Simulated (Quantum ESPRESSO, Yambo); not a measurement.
Two runs on BP (honeycomb monolayer).

The cell holds 2 atoms: 1 B and 1 P. Cell: a = 3.213 Å, b = 3.213 Å, c = 14.000 Å, α = 90.0°, β = 90.0°, γ = 120.0°. Vacuum lies along c.

```xyz
2
Lattice="3.2130 0.0000 0.0000 -1.6065 2.7825 0.0000 0.0000 0.0000 14.0000" Properties=species:S:1:pos:R:3
B     0.0000    1.8550    7.0000
P     1.6065    0.9275    7.0000
```

The structure was relaxed with PBE. The runs that relaxed it are not among those shown.

The first (Yambo, G0W0 on PBE, norm-conserving files, 6×6×1 mesh, 62 bands, screening to 129.3 eV, Godby-Needs plasmon pole) moved the gap on the mesh from 0.90 eV to 1.85 eV.

Q: What gap does the second give (Yambo, evGW on PBE, norm-conserving files, 6×6×1 mesh, 62 bands, screening to 129.3 eV, Godby-Needs plasmon pole, carried to self-consistency)?

2.52 eV, that is +0.67 eV from the first. Updating W too weakens the screening and widens the gap further.

Wall times in the study that this comes from, which may hold more runs than are used here (PBE, BP, 2 atoms, cutoff 68 Ry), all on 8 MPI ranks of Arm Neoverse V1, shared host:

| program | run | k-mesh | bands | runs | wall time |
| --- | --- | --- | --- | --- | --- |
| Quantum ESPRESSO's pw.x | SCF | 12×12×1 | – | 1 | 4.8 s |
| Quantum ESPRESSO's pw.x | states at fixed density | 6×6×1 | 62 | 1 | 3.9 s |

Each time is that of one step. Some steps read the files of earlier runs, which need not all be listed here.

[Paths, hosts, dates, memory and timing lines, banners, echoed tables and standing remarks are left out of the program output.]

[Logs are printed without paths, hosts, clocks, repeated set-up lines and the standing remarks that a program may print on its own settings, such as how far it seeks lower states.]

[Runs of the session that timed out or met a known fault of the program may be left out.]

[Hosts, paths, dates, database ids (printed as entryN), source tags and the programs' standing remarks are cut or masked in the printed files.]

[This study's Quantum ESPRESSO runs used version 7.5.]
